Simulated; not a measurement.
## RbCl (001) on TaC(001): work function and capacitance: cost of one run

Plane-wave DFT, PBEsol-D3(BJ), built-in PAW. The cell holds 18 atoms.

The input, input.yaml:

```yaml
crystal:
  lattice:
    - [4.65276262, 0.0, 0.0]
    - [0.0, 4.65276262, 0.0]
    - [0.0, 0.0, 27.323333961]
  atoms:
    - { symbol: Ta, position: [0.0, 0.5, 0.3293887932] }
    - { symbol: Ta, position: [0.5, 0.0, 0.3293887932] }
    - { symbol: C, position: [0.0, 0.0, 0.3293887932] }
[... 9 atom lines left out ...]
    - { symbol: Ta, position: [0.0, 0.0, 0.5649363841] }
    - { symbol: Ta, position: [0.5, 0.5, 0.5608105648] }
    - { symbol: C, position: [0.0, 0.5, 0.5683793501] }
    - { symbol: C, position: [0.5, 0.0, 0.5683793501] }
    - { symbol: Rb, position: [0.5, 0.5, 0.6779393761] }
    - { symbol: Cl, position: [0.0, 0.0, 0.6685121867] }
kpoints:
  mp_grid: { grid: [8, 8, 1] }
hamiltonian:
  xc: pbesol
  dispersion: d3bj
scf:
  occupations: { method: methfessel_paxton, width: 0.2 }
  convergence: { dr2_threshold: 1.0e-10 }
  lower_state_search: "off"
efield:
  axis: 3
  dipole_correction: true
  ramp_position: 0.97
  ramp_width: 0.06
  amplitude: 0.1
output:
  write_potential: true
  write_density: true
  volumetric_format: npy
```

The run is started by

```
$ dft run input.yaml --threads 4 --pin off --max-ram 12288MiB --backend cpu --events-out ev --progress --plain --runs-dir out
```

The cutoff in use is 420 eV. For reference, a run of the same kind (22 atoms, 15 k-points, 114 bands and 14,313 plane waves; 24 SCF cycles) took 2.4 min and 2.6 GiB on the same hardware.

**Question.** How long does this run take on 4 threads of Arm Neoverse V1, shared host, and how much memory does it need?

A cutoff of 420 eV is a sphere of radius 10.5 Å⁻¹, so a cell of 592 Å³ holds about V·G³/6π² = 11,560 plane waves. At two electrons a band, the 152 electrons need 76 bands, and 18 more are carried. Symmetry cuts the 8×8×1 mesh from 64 to 15 points. The run has 15 k-points, 94 bands and 11,531 plane waves. Taking the work of a cycle as k-points × spins × bands × plane waves, that is 0.66 times the reference, or 95 s at the reference's 24 cycles. The run needed 16 SCF cycles, which makes it about 64 s. One copy of the wavefunctions takes 0.24 GiB at 16 bytes a coefficient, against 0.36 GiB in the reference; grids, projectors and work arrays come on top. Measured: about 61 s, with a peak of 1.9 GiB. The estimate holds within 25 %.

[Logs are printed without paths, hosts, clocks, repeated set-up lines and the standing remarks that a program may print on its own settings, such as how far it seeks lower states.]

[Hosts, paths, dates, database ids (printed as entryN), source tags and the programs' standing remarks are cut or masked in the printed files.]

[Maps of the electrostatic potential energy from the program leave out the sawtooth potential of an applied field or a dipole correction, so their vacuum need not be flat; planar profiles and work functions include it.]
